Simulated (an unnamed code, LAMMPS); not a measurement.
# Aqueous Ca2+ and TFSI-, 2.5 mol of salt per kg of water at 280 K (97 atoms): cost and accuracy of settings, part 3 of 3

Aim: see how far forces, energy, pressure and gap of aqueous Ca2+ and TFSI-, 2.5 mol of salt per kg of water at 280 K (97 atoms) move when the settings change, and what each change costs. A setting counts as converged where the r.m.s. difference of forces stays under 1 % of the r.m.s. force.

unnamed code; Kohn-Sham DFT, PBE+D3(BJ), PAW (set soft_2), plane waves.

The cell: 2 N, 4 S, 30 O, 4 C, 12 F, 44 H and 1 Ca. The network of contacts between molecules at the start is that of the classical potential that made the cell. The density was typed from a rule of thumb and may lie off the real one at this temperature. Only the Γ point is sampled, in a cell whose shortest periodic width is 10 Å.

So far. Step 6 (Cutoff 350 eV): Forces differ from the reference by 15 meV/Å r.m.s., 1.8 % of their size, over a tolerance of 1 %; the energy by +51 meV/atom, the pressure by +0.071 GPa and the gap by -0.0072 eV. Step 7 (Functional PBE0+D3(BJ)): Forces differ from the reference by 442 meV/Å r.m.s., 53 % of their size; the pressure by -3.5 GPa and the gap by +2.8 eV. It took 3 min and 19 cycles; the reference's time can't be set against it, since the two runs asked for unlike analyses.

### 9. What the reference run shows

The comparisons rest on this run, so its electronic structure is set out here.

Neighbours are counted within 1.21 Å (H-O), 1.93 Å (O-S), 3.08 Å (O-Ca), 1.62 Å (F-C), 2.21 Å (C-S), 2.02 Å (S-N).

Length of the force by element and coordination:

```csv
element,coordination,atoms,mean length of the force (eV/Å),spread,least,most
C,all,4,3.37,1.02,1.79,4.39
Ca,all,1,1.14,0,1.14,1.14
F,all,12,1.21,0.533,0.283,2.28
H,all,44,1.10,0.362,0.303,1.96
N,all,2,0.921,0.366,0.555,1.29
O,all,30,1.01,0.729,0.118,3.59
O,1,7,1.75,0.987,0.426,3.59
O,2,16,0.820,0.489,0.118,2.24
O,3,7,0.725,0.234,0.385,1.09
S,all,4,2.41,0.990,1.67,4.10
```

Löwdin charges by element and coordination (they lack the spilled electrons, 0.050 e an atom on average):

| element | coordination | atoms | mean charge (e) | spread | least | most |
| --- | --- | --- | --- | --- | --- | --- |
| C | all | 4 | 0.655 | 0.0043 | 0.648 | 0.659 |
| Ca | all | 1 | 1.73 | 0 | 1.73 | 1.73 |
| F | all | 12 | -0.204 | 0.0187 | -0.241 | -0.171 |
| H | all | 44 | 0.390 | 0.0095 | 0.367 | 0.419 |
| N | all | 2 | -0.815 | 0.0136 | -0.828 | -0.801 |
| O | all | 30 | -0.705 | 0.0293 | -0.767 | -0.652 |
| O | 1 | 7 | -0.693 | 0.0223 | -0.720 | -0.652 |
| O | 2 | 16 | -0.696 | 0.023 | -0.733 | -0.658 |
| O | 3 | 7 | -0.739 | 0.022 | -0.767 | -0.695 |
| S | all | 4 | 2.14 | 0.0309 | 2.09 | 2.16 |

Density of states as counts of states in windows of 1 eV (from the Fermi level), total and the larger projections:

```
from (eV)  to (eV)  total   F p  H s
      -18      -17    7.8   0.0  1.7
      -17      -15    0.0   0.0  0.0
      -15      -14    1.0   0.1  0.0
      -14      -13    3.2   0.4  0.0
      -13      -12    3.8   1.2  0.0
      -12      -11    4.0   1.4  0.0
      -11      -10    5.7   1.9  0.0
      -10       -9   11.8   7.0  0.1
       -9       -8   14.6   5.1  0.9
       -8       -7   20.5   0.5  4.9
       -7       -6   32.5   5.1  6.0
       -6       -5   28.6  18.5  1.1
       -5       -4   26.7  15.4  0.8
       -4       -3   35.7   5.0  1.4
       -3       -2   31.8   1.5  0.6
       -2       -1   29.7   0.4  0.1
       -1        0   21.3   0.0  0.1
        0        1    1.1   0.0  0.0
        1        3    0.0   0.0  0.0
        3        4    1.1   0.0  0.1
        4        5   14.9   1.1  1.0
```

With fixed occupations the program's Fermi level is the highest filled level; weight inside the gap is the broadening of levels at its edges.

Between -26 and -18 eV lie 78 more states.

Not all projections were asked for or kept, so they needn't add up to the total.

The levels nearest the highest filled one (over half full), pooled over k-points and spins:

```
level less the highest filled one (eV)  occupation
                                -0.695           2
                                -0.662           2
                                -0.335           2
                                -0.252           2
                               -0.0699           2
                                     0           2
                                  4.01           0
                                  4.16           0
                                  4.31           0
                                  4.53           0
                                  4.57           0
                                  4.74           0
```

ELF in the ab plane at fractional z = 0.334, with atoms of S and C and F and O and H within 0.2 Å of it. It is the smooth field of the valence electrons, not physical close to the nuclei.

Values, 13 rows by 16 columns, each cell a mean:
```
0.00 0.03 0.06 0.03 0.02 0.02 0.01 0.00 0.01 0.01 0.01 0.01 0.06 0.17 0.13 0.03
0.03 0.28 0.61 0.60 0.31 0.03 0.00 0.00 0.00 0.01 0.05 0.02 0.01 0.02 0.02 0.01
0.10 0.51 0.69 0.71 0.67 0.12 0.09 0.04 0.02 0.21 0.50 0.43 0.09 0.00 0.00 0.00
0.11 0.78 0.87 0.63 0.35 0.78 0.68 0.53 0.11 0.43 0.68 0.67 0.19 0.01 0.00 0.01
0.08 0.11 0.18 0.06 0.13 0.61 0.78 0.78 0.16 0.26 0.66 0.87 0.21 0.06 0.01 0.03
0.14 0.06 0.05 0.16 0.12 0.45 0.80 0.40 0.05 0.04 0.14 0.15 0.29 0.35 0.08 0.03
0.02 0.04 0.37 0.68 0.76 0.38 0.17 0.04 0.00 0.00 0.01 0.06 0.23 0.20 0.06 0.01
0.00 0.06 0.45 0.66 0.74 0.64 0.07 0.00 0.01 0.02 0.13 0.18 0.09 0.03 0.01 0.00
0.00 0.02 0.25 0.58 0.58 0.20 0.03 0.02 0.01 0.13 0.70 0.82 0.68 0.16 0.01 0.01
0.12 0.00 0.01 0.05 0.04 0.01 0.03 0.02 0.01 0.18 0.66 0.72 0.57 0.10 0.26 0.41
0.56 0.05 0.01 0.03 0.03 0.01 0.00 0.01 0.06 0.32 0.36 0.37 0.55 0.23 0.67 0.75
0.59 0.05 0.05 0.11 0.19 0.11 0.01 0.01 0.10 0.29 0.41 0.54 0.90 0.50 0.63 0.71
0.07 0.01 0.02 0.06 0.17 0.12 0.02 0.00 0.06 0.12 0.16 0.17 0.40 0.40 0.31 0.10
```
Columns run along a (10.3 Å), rows up along b (10.3 Å). Atoms in or near the plane, at fractional coordinates: S at (0.69, 0.16), C at (0.84, 0.07), F at (0.95, 0.15), O at (0.24, 0.43), H at (0.70, 0.65), O at (0.19, 0.79), H at (0.12, 0.73).

Electrostatic potential energy in the ab plane at fractional z = 0.334, with atoms of S and C and F and O and H within 0.2 Å of it. With pseudopotentials it is smooth inside the atoms' cores, unlike the true potential.

Ten even steps from '0' (-40 eV) to '9' (7 eV), each cell a mean:
```
99999999999999999999999888899
99999999999999999999999999999
99999999999999999999999999999
99986358999999999999999999999
99971006999999999999999999999
99841017888999999999999999999
98613689724889999998899999999
99878999865458999986469999999
99999999986448999996148999999
99999999987679999998789999999
99999999986689999999999999999
99999888998899999999999999999
99998721599999999999999999999
99999400289999999999999999999
99999732599999999999999999999
99999998999999999997458999999
99999999999999999983027999999
99999999999999999984137999999
99999999999999999741137899867
69999999999999998610004787200
69999999999999998610004544000
99999998789999999852245100346
99999998789999999987776100589
99999999999999999999988645789
```
Columns run along a (10.3 Å; values clipped at the 3rd and 97th percentile), rows up along b (10.3 Å). Atoms in or near the plane, at fractional coordinates: S at (0.69, 0.16), C at (0.84, 0.07), F at (0.95, 0.15), O at (0.24, 0.43), H at (0.70, 0.65), O at (0.19, 0.79), H at (0.12, 0.73).

Mean Löwdin charges: C +0.66, Ca +1.73, F -0.20, H +0.39, N -0.81, O -0.71 e (they miss 1.3 % of the electrons, so they add up to more than the cell's charge).

### 10. Distances and neighbours

These statistics describe the geometry on which the runs were made.

Density 1.50 g/cm³, 11.39 Å³ an atom.

g(r), total and by pair (bins of 0.2 Å):

```
r (Å)  total   H-H   H-O   H-F   H-C   H-S   H-N
 0.90   2.16  0.00  7.70  0.00  0.00  0.00  0.00
 1.10   1.96  0.00  6.95  0.00  0.00  0.00  0.00
 1.30   0.51  0.00  0.00  0.00  0.00  0.00  0.00
 1.50   0.55  0.00  0.00  0.00  0.00  0.00  0.00
 1.70   1.44  3.79  2.11  0.28  0.00  0.00  0.00
 1.90   0.35  0.12  0.76  0.00  0.00  0.00  0.00
 2.10   0.76  1.54  0.80  0.18  0.00  0.00  0.00
 2.30   0.41  0.92  0.26  0.47  0.00  0.00  0.00
 2.50   0.79  1.70  0.27  0.39  0.00  1.19  0.00
 2.70   1.37  1.26  0.49  1.03  0.00  0.35  0.68
 2.90   0.91  0.60  0.82  0.92  0.31  0.58  0.62
 3.10   1.04  0.66  1.35  0.86  0.00  1.05  0.00
 3.30   1.00  0.66  1.56  0.98  0.70  0.47  0.00
 3.50   1.00  1.14  1.16  1.21  1.46  0.21  1.63
 3.70   0.97  1.37  0.95  1.03  2.18  1.09  0.00
 3.90   0.99  1.05  1.10  0.76  1.31  0.49  1.29
 4.10   1.21  1.23  1.13  1.38  1.93  1.03  3.25
 4.30   0.88  0.71  0.61  1.31  1.35  1.61  1.10
 4.50   0.94  0.94  0.74  1.30  0.97  0.98  0.25
 4.70   1.01  1.17  0.98  1.17  0.91  0.79  1.61
 4.90   1.07  1.11  1.08  1.21  1.16  1.03  0.60
 5.10   0.98  0.77  0.88  1.02  1.14  1.36  0.97
```

Bonds by pair of elements; cutoffs follow the first minimum of g(r), held within bounds set by covalent radii, and pairs that aren't listed don't count as bonded:

| pair A-B | cutoff (Å) | bonds | mean length (Å) | spread (Å) | shortest (Å) | B about A | A about B |
| --- | --- | --- | --- | --- | --- | --- | --- |
| H-O | 1.21 | 44 | 1 | 0 | 1 | 1 | 1.47 |
| O-S | 1.93 | 8 | 1.48 | 0.02 | 1.45 | 0.267 | 2 |
| O-Ca | 3.08 | 8 | 2.50 | 0.12 | 2.30 | 0.267 | 8 |
| F-C | 1.62 | 12 | 1.37 | 0.029 | 1.32 | 1 | 3 |
| C-S | 2.21 | 4 | 1.87 | 0.017 | 1.84 | 1 | 1 |
| S-N | 2.02 | 4 | 1.58 | 0.018 | 1.56 | 1 | 2 |

How many atoms have how many bonded neighbours:

| element | mean | 1 | 2 | 3 | 4 | 8 |
| --- | --- | --- | --- | --- | --- | --- |
| C | 4 | 0 | 0 | 0 | 4 | 0 |
| Ca | 8 | 0 | 0 | 0 | 0 | 1 |
| F | 1 | 12 | 0 | 0 | 0 | 0 |
| H | 1 | 44 | 0 | 0 | 0 | 0 |
| N | 2 | 0 | 2 | 0 | 0 | 0 |
| O | 2 | 7 | 16 | 7 | 0 | 0 |
| S | 4 | 0 | 0 | 0 | 4 | 0 |

Hydrogen bonds between water molecules (O–O under 3.5 Å, H–O···O angle under 30°):

```csv
hydrogen bonds to other water,molecules
0,1
1,5
2,6
3,7
4,3
```

First shells of the ions:

```
ion  count                 shell  mean number
 Ca      1  water O within 3.2 A            7
```

By these cutoffs all C atoms have 4, all Ca atoms have 8, all F atoms have 1 and all H atoms have 1 bonded neighbour. The 22 water molecules hold 2.27 hydrogen bonds each to other water on average, with a mean O–O distance of 2.80 Å. Ion shells in this frame: Ca 7.0 (water O within 3.2 Å).

The surroundings of C5, which bears the longest force, nearest first, numbered as they follow in the input and with coordinates relative to it.

| atom | x | y | z | distance (Å) | bonds | Löwdin charge (e) | Fx | Fy | Fz (eV/Å) |
| --- | --- | --- | --- | --- | --- | --- | --- | --- | --- |
| C5 | 0.00 | 0.00 | 0.00 | 0.00 | 4 | 0.66 | 3.82 | -1.18 | 1.81 |
| F6 | 0.19 | -0.80 | -1.04 | 1.32 | 1 | -0.17 | -0.66 | -0.75 | 0.06 |
| F8 | 1.09 | 0.84 | -0.01 | 1.37 | 1 | -0.22 | -0.88 | 0.12 | 0.57 |
| F7 | 0.20 | -0.79 | 1.18 | 1.43 | 1 | -0.24 | -1.03 | 1.22 | -1.62 |
| S2 | -1.60 | 0.90 | -0.06 | 1.84 | 4 | 2.16 | -1.58 | 1.46 | 3.49 |
| N1 | -2.12 | 0.54 | -1.49 | 2.65 | 2 | -0.80 | -0.09 | -0.19 | -1.27 |
| O3 | -2.45 | 0.34 | 1.00 | 2.67 | 2 | -0.73 | 1.06 | -0.91 | -1.74 |
| O11 | 0.17 | 1.40 | -2.32 | 2.71 | 1 | -0.69 | -2.13 | 0.31 | -1.14 |
| O4 | -1.41 | 2.35 | 0.25 | 2.75 | 1 | -0.72 | 0.61 | -2.04 | -0.53 |
| S9 | -1.29 | 1.35 | -2.61 | 3.21 | 4 | 2.09 | 0.23 | -0.26 | -1.64 |

The column of bonds counts only the pairs H-O within 1.21 Å, O-S within 1.93 Å, O-Ca within 3.08 Å, F-C within 1.62 Å, C-S within 2.21 Å, S-N within 2.02 Å; other neighbours, such as metal atoms beside each other in a compound, aren't counted, and periodic images can show an atom twice.

### 11. Results

| Property | Result |
| --- | --- |
| free energy per atom | -356.8790 eV/atom |
| pressure | -1.52 GPa |
| r.m.s. force component | 0.8419 eV/Å |
| gap (highest filled to lowest empty level) | 4.007 eV |
| wall time of the 5 DFT runs | 7.5 min |

What this shows: No finished run tests a higher cutoff or a denser k-mesh on its own, so convergence there is open. Of the numerical variants, support functions low (1.2 %) and cutoff 350 eV (1.8 %) lie over 1 %. Among the changes of functional, dispersion, potentials or spin set against this reference, functional PBE0+D3(BJ) moves the forces most, by 442 meV/Å r.m.s. (53 %). At 97 atoms the run with support functions low takes roughly 7.4 times the time of plane waves (whose run also made extra analyses, so the like-for-like ratio is larger), in 14 SCF cycles against 10. Differences between support functions and plane waves include what basis error the plane-wave run still has. The gap changes by +2.75 eV with PBE0 (besides, the parameters of the dispersion term change with the functional).

The highest filled and lowest empty levels differ by 4.01 eV (at Γ alone); a semilocal functional tends to put such gaps too low. In a disordered cell it changes from sample to sample and from frame to frame. Counting bonds as in the table, all C atoms have 4, all Ca atoms have 8, all F atoms have 1 and all H atoms have 1 bonded neighbour. The 22 water molecules hold 2.27 hydrogen bonds each to other water on average, with a mean O–O distance of 2.80 Å.

**Limits.** The force components of 0.84 eV/Å r.m.s. come partly from thermal motion and partly from the difference between the classical potential and DFT, above all in bond lengths inside molecules. The pressure of -1.5 GPa is that of one thermal frame, in which the classical model's bond lengths enter as well as the volume, without the kinetic term and with the strain of bonds inside molecules.

Measured cost of this study's runs, whether or not they are used above (CaH44C4S4N2O30F12, 97 atoms), on shared hosts:

| program | run | level | k-mesh | cutoff | hardware | wall time |
| --- | --- | --- | --- | --- | --- | --- |
| unnamed code | SCF and DOS | PBE+D3(BJ) | 1×1×1 | 420 eV | 4 threads of Arm Neoverse V1 | 15 s |
| unnamed code | SCF and DOS | PBE+D3(BJ) | 1×1×1 | 1500 eV | 4 threads of Arm Neoverse V1 | 2.2 min |
| unnamed code | SCF and DOS | PBE+D3(BJ), low-accuracy support functions | 1×1×1 | 420 eV | 4 threads of Arm Neoverse V1 | 1.8 min |
| unnamed code | SCF and DOS | PBE+D3(BJ) | 1×1×1 | 350 eV | 4 threads of Arm Neoverse V1 | 10 s |
| unnamed code | SCF and DOS | PBE0+D3(BJ) | 1×1×1 | 420 eV | 4 threads of Arm Neoverse V1 | 3 min |

[Logs are printed without paths, hosts, clocks, repeated set-up lines and the standing remarks that a program may print on its own settings, such as how far it seeks lower states.]

[Hosts, paths, dates, database ids (printed as entryN), source tags and the programs' standing remarks are cut or masked in the printed files.]
